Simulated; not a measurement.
# Carriers in AlGaN2 ([0001] superlattice of 3 + 3 bilayers, cell built by hand)

How do electrons and holes move in AlGaN2 ([0001] superlattice of 3 + 3 bilayers, cell built by hand)? Find the band edges, their curvature and the transport coefficients against doping.

Main program and level: unnamed code; DFT r2SCAN, scalar-relativistic, plane waves, PAW; PAW set soft_1.

The structure was built from a prototype and need not be the compound's stable phase.

### Step 1. The starting structure

It takes space group P3m1 (No. 156, trigonal). The conventional cell has a = 3.150 Å, b = 3.150 Å, c = 15.309 Å, α = 90.00°, β = 90.00°, γ = 120.00°. Nearest to Ga lie 4 N at 1.91 to 1.93 Å. Al has 4 N at 1.91 to 1.93 Å nearest. Nearest to Al lie 4 N at 1.91 to 1.93 Å. Farther neighbours and most contacts between anions are not listed.

As a file:

```cif
data_structure
_symmetry_space_group_name_H-M 'P 1'
_symmetry_Int_Tables_number 1
_cell_length_a 3.1500
_cell_length_b 3.1500
_cell_length_c 15.3090
_cell_angle_alpha 90.000
_cell_angle_beta 90.000
_cell_angle_gamma 120.000
_cell_volume 131.55
loop_
_atom_site_label
_atom_site_type_symbol
_atom_site_fract_x
_atom_site_fract_y
_atom_site_fract_z
_atom_site_occupancy
Ga1 Ga 0.33333 0.66667 0.00000 1
Ga2 Ga 0.66667 0.33333 0.16667 1
Ga3 Ga 0.33333 0.66667 0.33333 1
Al4 Al 0.66667 0.33333 0.50000 1
Al5 Al 0.33333 0.66667 0.66667 1
Al6 Al 0.66667 0.33333 0.83333 1
N7 N 0.33333 0.66667 0.12500 1
N8 N 0.66667 0.33333 0.29167 1
N9 N 0.33333 0.66667 0.45833 1
N10 N 0.66667 0.33333 0.62500 1
N11 N 0.33333 0.66667 0.79167 1
N12 N 0.66667 0.33333 0.95833 1
```

### Step 2. A first look on a coarse mesh

A coarse mesh with broad smearing shows cheaply whether there is a gap and how far the cell is from rest. The later settings follow from it.

input.yaml

```yaml
crystal:
  lattice:
    - [3.15, 0.0, 0.0]
    - [-1.575, 2.72798, 0.0]
    - [0.0, 0.0, 15.309]
  atoms:
    - { symbol: Ga, position: [0.333333, 0.666667, 0.0] }
    - { symbol: Ga, position: [0.666667, 0.333333, 0.166667] }
    - { symbol: Ga, position: [0.333333, 0.666667, 0.333333] }
    - { symbol: Al, position: [0.666667, 0.333333, 0.5] }
    - { symbol: Al, position: [0.333333, 0.666667, 0.666667] }
    - { symbol: Al, position: [0.666667, 0.333333, 0.833333] }
    - { symbol: "N", position: [0.333333, 0.666667, 0.125] }
    - { symbol: "N", position: [0.666667, 0.333333, 0.291667] }
    - { symbol: "N", position: [0.333333, 0.666667, 0.458333] }
    - { symbol: "N", position: [0.666667, 0.333333, 0.625] }
    - { symbol: "N", position: [0.333333, 0.666667, 0.791667] }
    - { symbol: "N", position: [0.666667, 0.333333, 0.958333] }
kpoints:
  mp_grid: { grid: [6, 6, 2] }
hamiltonian:
  xc: r2scan
  pseudopotentials: { kind: paw, paw: { folder: soft_1 } }
scf:
  occupations: { method: gaussian, width: 0.1 }
output:
  forces: true
  stress: true
  eigenvalues: true
basis:
  ecutwfc: 600.0
```

Started as:

```
$ dft run input.yaml --threads 4 --pin off --max-ram 10240MiB --backend cpu --events-out ev --progress --plain --runs-dir out
```

Numbers of over 12 decimals in the logs are rounded to 6 here.

The log of the run:

```text
Warning: the atoms were moved onto the symmetric positions of the space group found under crystal.symmetry.tolerance 1.0e-5 (fractional; no operation is sought that the atoms, as they stand in a round, miss by more than twice it, and no atom is moved by as much as it), and the run uses the moved positions. Before a round's move an operation carried an atom to 3.15e-6 Å from where it should land, the largest such dist [...]
Engine: dft, x86_64-unknown-linux-gnu
Pseudopotentials: kind: paw
Pseudopotential: Ga, paw, valence charge 13, recommended cutoff 500 eV (meta_gga), soft_1/Ga.paw
Pseudopotential: Al, paw, valence charge 3, recommended cutoff 500 eV (meta_gga), soft_1/Al.paw
Pseudopotential: N, paw, valence charge 5, recommended cutoff 500 eV (meta_gga), soft_1/N.paw
Functional definition: r2SCAN
  parameter k0 = 0.174
  parameter k1 = 0.065
  parameter a1 = 4.9479
  exchange = r2scan_x(k0 = k0, k1 = k1, a1 = a1)
  correlation = r2scan_c
Crystal: 12 atoms, lattice volume = 131.552 Å³
Basis set: ecut = 600 eV, 4405 PW (Γ), exchange–correlation on 108×108×500 points (64 copies of the dense FFT grid, shifted against one another)
Bands: 51, of which v1, the nominal top of the filled ones, is band 39 counted from 1 (38 counted from 0)
Symmetry: 6 space group operations
Space group: P3m1 (ITA 156), of the structure as read, at distance tolerance 5.1e-5 Å
k-points: 14 of 72 (time reversal used)
Non-local potential: Ga, projectors of the file, l = 0: 2, l = 1: 2, l = 2: 3, l = 3: 1
Non-local potential: Al, projectors of the file, l = 0: 2, l = 1: 2, l = 2: 1
Non-local potential: N, projectors of the file, l = 0: 2, l = 1: 2, l = 2: 1
PAW form: soft (Blöchl's): semilocal exchange-correlation on the pseudo side does not see the compensation charge
PAW frozen core: Ga, regenerated for the run's functional (the file was generated under x = pbe(κ = 0.804, μ = 0.219515), c = pbe(β = 0.066725))
PAW frozen core: Al, regenerated for the run's functional (the file was generated under x = pbe(κ = 0.804, μ = 0.219515), c = pbe(β = 0.066725))
PAW frozen core: N, regenerated for the run's functional (the file was generated under x = pbe(κ = 0.804, μ = 0.219515), c = pbe(β = 0.066725))
PAW one-centre angular grid: Ga, 590 points (default); XC on 160 Gauss nodes
PAW one-centre angular grid: Al, 302 points (default); XC on 160 Gauss nodes
PAW one-centre angular grid: N, 302 points (default); XC on 160 Gauss nodes
Initial density: superposition of atomic densities (chi_scale 0.1, normalization cell, long waves of neutral atoms (reshape's long-wave potential 2.80 eV rms, cloud 1.93 Å wide))
Initial wavefunctions: pseudopotential atomic-orbital guess
Functional: x = r2scan, c = r2scan; τ floored in thin density (d = 2e-4 eV/Å³)
SCF iter   1: F=—  HF=-15318.755716 eV  |F-HF|=—  |Δ(HF+E_count)|=         —  Δρ=1.27e-1  dr2=2.03e1  dr2_τ=2.31e0  ethr=3.10e-3  ⟨swp⟩=6.7  Hψ=2771  notcnv=0  defer=3
preconditioner: auto → Resta (q_TF=auto, 2.501 Å⁻¹)  ε∞=3.7  [insulator: Δε(μ)=3.586 eV  Ē_g=17.363 eV  σ=0.100 eV  W_gap=1.00  n_scr=42 (ndim 8)  ℏωp=28.6 eV  f_vac=0.000  D(μ)=0.00/eV (n_scr^D=0)  ε∞_Penn≈3.7]
SCF iter   2: F=—  HF=-15314.069279 eV  |F-HF|=—  |Δ(HF+E_count)|=    4.69e0  Δρ=5.12e-2  dr2=2.15e0  dr2_τ=3.59e-1  ethr=3.10e-3  ⟨swp⟩=3.0  Hψ=1546  notcnv=0  defer=81
SCF iter   3: F=—  HF=-15314.428380 eV  |F-HF|=—  |Δ(HF+E_count)|=   3.59e-1  Δρ=2.11e-2  dr2=4.22e-1  dr2_τ=2.42e-2  ethr=2.75e-3  ⟨swp⟩=2.1  Hψ=795  notcnv=0  defer=39
automatic band count: iteration 3 solves 48 bands in place of 51: the levels show a gap, and the empty bands left out lie too high to hold charge; the band table lists the bands solved (type scf.n_extra_bands for more)
SCF iter   4: F=—  HF=-15314.429671 eV  |F-HF|=—  |Δ(HF+E_count)|=   1.29e-3  Δρ=3.92e-3  dr2=9.65e-3  dr2_τ=7.01e-4  ethr=5.41e-4  ⟨swp⟩=3.1  Hψ=1265  notcnv=0  defer=39
SCF iter   5: F=—  HF=-15314.433839 eV  |F-HF|=—  |Δ(HF+E_count)|=   4.17e-3  Δρ=7.12e-4  dr2=8.72e-4  dr2_τ=4.59e-5  ethr=1.24e-5  ⟨swp⟩=2.0  Hψ=1110  notcnv=0  defer=39
SCF iter   6: F=—  HF=-15314.433709 eV  |F-HF|=—  |Δ(HF+E_count)|=   1.29e-4  Δρ=2.93e-4  dr2=1.11e-4  dr2_τ=1.08e-5  ethr=1.12e-6  ⟨swp⟩=2.0  Hψ=1158  notcnv=0  defer=39
SCF iter   7: F=—  HF=-15314.433668 eV  |F-HF|=—  |Δ(HF+E_count)|=   4.10e-5  Δρ=9.26e-5  dr2=7.86e-6  dr2_τ=3.50e-7  ethr=1.42e-7  ⟨swp⟩=2.0  Hψ=1158  notcnv=0  defer=39
SCF iter   8: F=—  HF=-15314.433655 eV  |F-HF|=—  |Δ(HF+E_count)|=   1.34e-5  Δρ=3.44e-5  dr2=1.47e-6  dr2_τ=1.79e-7  ethr=1.01e-8  ⟨swp⟩=2.0  Hψ=1218  notcnv=0  defer=39
SCF iter   9: F=—  HF=-15314.433654 eV  |F-HF|=—  |Δ(HF+E_count)|=   4.02e-7  Δρ=1.33e-5  dr2=2.26e-7  dr2_τ=3.25e-8  ethr=1.88e-9  ⟨swp⟩=2.0  Hψ=1173  notcnv=0  defer=39
SCF iter  10: F=-15314.433654 eV  HF=-15314.433654 eV  |F-HF|=4.69e-9  |Δ(HF+E_count)|=   3.11e-8  Δρ=2.80e-6  dr2=7.24e-9  dr2_τ=3.75e-10  ethr=1.28e-10  ⟨swp⟩=11.7  Hψ=3024  notcnv=0
SCF 1 converged in 10 iterations: F = -15314.433654 eV  dr2 = 7.24e-9
  greatest PAW one-centre occupation: 0.994 electrons in one spin orbital (limit 2), on the Ga atom at site 0 (counted from 0), in its partial waves of l = 2
SCF converged after 10 iterations
Free energy (F): -15314.433654 eV
Harris-Foulkes:  -15314.433654 eV  (|F-HF|=4.69e-9)
Internal energy: -15314.433654 eV  (E = F + TS)
E sigma→0 (E₀):  -15314.433654 eV
Fermi energy:    10.027093 eV
--- Per-component energies (eV) ---
  E_band       = -37.216750
  E_kinetic    = 1193.401515
  E_local      = -11488.635324  (includes V_loc(G=0)·N_el)
  E_nonlocal   = -28.606379
  E_hartree    = 6224.903477
  E_xc         = -636.175650
  E_vxc        = -773.479286  (∫ρ·V_xc dr)
  E_paw        = -8239.663779  (= ΣΔE_a)
  E_vpaw       = -1431.499548  (= ΣTr[D̂ρ^β])
  E_aug_tail   = 0.000081  (compensation charges beyond the density's cutoff)
  E_vtau       = 41.793081  (kinetic-family band-sum trace: ∫τ·v_τ [+ j·A + Jᵃ·Aᵃ] dr)
  E_ewald      = -2337.340687
  E_core_change = -2.316909  (= ΣΔE_core)
  E_smearing   = -0.000000  (= −TS)
  E_closure    = 0.000000  (closes the sum)
  Σ components = -15314.433654   (vs F -15314.433654, Δ=0.00e0)
--- Forces (eV/Å), atoms counted from 1 ---
  atom   1  Ga    -0.00000000     0.00000000    -0.20843303
  atom   2  Ga    -0.00000000    -0.00000000    -0.23658294
  atom   3  Ga    -0.00000000     0.00000000    -0.16333825
  atom   4  Al     0.00000000     0.00000000    -0.26170248
  atom   5  Al     0.00000000    -0.00000000    -0.23769070
  atom   6  Al     0.00000000     0.00000000    -0.32555804
  atom   7  N      0.00000000    -0.00000000     0.23202055
  atom   8  N      0.00000000     0.00000000     0.22097557
  atom   9  N      0.00000000    -0.00000000     1.28640680
  atom  10  N      0.00000000     0.00000000     0.24403171
  atom  11  N      0.00000000    -0.00000000     0.24400777
  atom  12  N     -0.00000000     0.00000000    -0.79416339
  max |Σ_I F_I| component: 2.64e-5 eV/Å
--- Stress (GPa, compression-positive) ---
       -1.588463       0.000000      -0.000000
        0.000000      -1.588463       0.000000
       -0.000000       0.000000       0.193691
  P = ⅓ Tr σ = -0.9944 GPa (-9.944 kbar)
--- Band table (eV; the first three rows and the last of 14) ---
  k-point 0: bands = [... 35 lower, 8.0789, 8.1842, 8.4491, 8.4491, 11.6012, 13.1020, 13.3338, 13.8014, ... 5 higher]
  k-point 1: bands = [... 35 lower, 8.0861, 8.0861, 8.4479, 8.4479, 11.9362, 12.4756, 13.6651, 13.8783, ... 5 higher]
  k-point 2: bands = [... 35 lower, 7.4663, 7.7319, 7.9693, 8.1706, 13.0108, 13.9408, 14.1191, 15.0201, ... 5 higher]
  k-point 13: bands = [... 35 lower, 5.9083, 5.9698, 6.9512, 6.9895, 13.8159, 14.3649, 15.8434, 15.9660, ... 5 higher]
```

It took 20 s on 4 threads of Intel Xeon at 2.50GHz (Skylake/Cascade Lake), shared host; peak memory 0.83 GiB.

In the SCF lines HF is the Harris–Foulkes energy and dr2 the Hartree energy of the density residual, in eV; the loop may stop once dr2 is under the threshold and the program's other checks hold. Hψ counts applications of the Hamiltonian.

A gap read on the k-mesh alone can miss the band edges.

This step gave:

```
free energy                         : -15314.4337 eV
pressure                            : -0.9944 GPa
energy per atom                     : -1276.2028 eV
volume per atom                     : 10.96 Å³/atom
VBM k                               : 0, 0, 0
CBM k                               : 0, 0, 0
gap on the ground-state mesh        : 3.152 eV
direct gap on the ground-state mesh : 3.152 eV
```

Force by atom:

```
atom  x (eV/Å)  y (eV/Å)  z (eV/Å)  size
 Ga1      0.00      0.00     -0.21  0.21
 Ga2      0.00      0.00     -0.24  0.24
 Ga3      0.00      0.00     -0.16  0.16
 Al4      0.00      0.00     -0.26  0.26
 Al5      0.00      0.00     -0.24  0.24
 Al6      0.00      0.00     -0.33  0.33
  N7      0.00      0.00      0.23  0.23
  N8      0.00      0.00      0.22  0.22
  N9      0.00      0.00      1.29  1.29
 N10      0.00      0.00      0.24  0.24
 N11      0.00      0.00      0.24  0.24
 N12      0.00      0.00     -0.79  0.79
```

The cell starts near rest (-1.0 GPa), and the mesh shows a gap of 3.15 eV.

(Part 1 of 4 ends here.)

[Launcher and loader lines and one remark on files are left out of these logs.]

[Logs are printed without paths, hosts, clocks, repeated set-up lines and the standing remarks that a program may print on its own settings, such as how far it seeks lower states.]

[Hosts, paths, dates, database ids (printed as entryN), source tags and the programs' standing remarks are cut or masked in the printed files.]
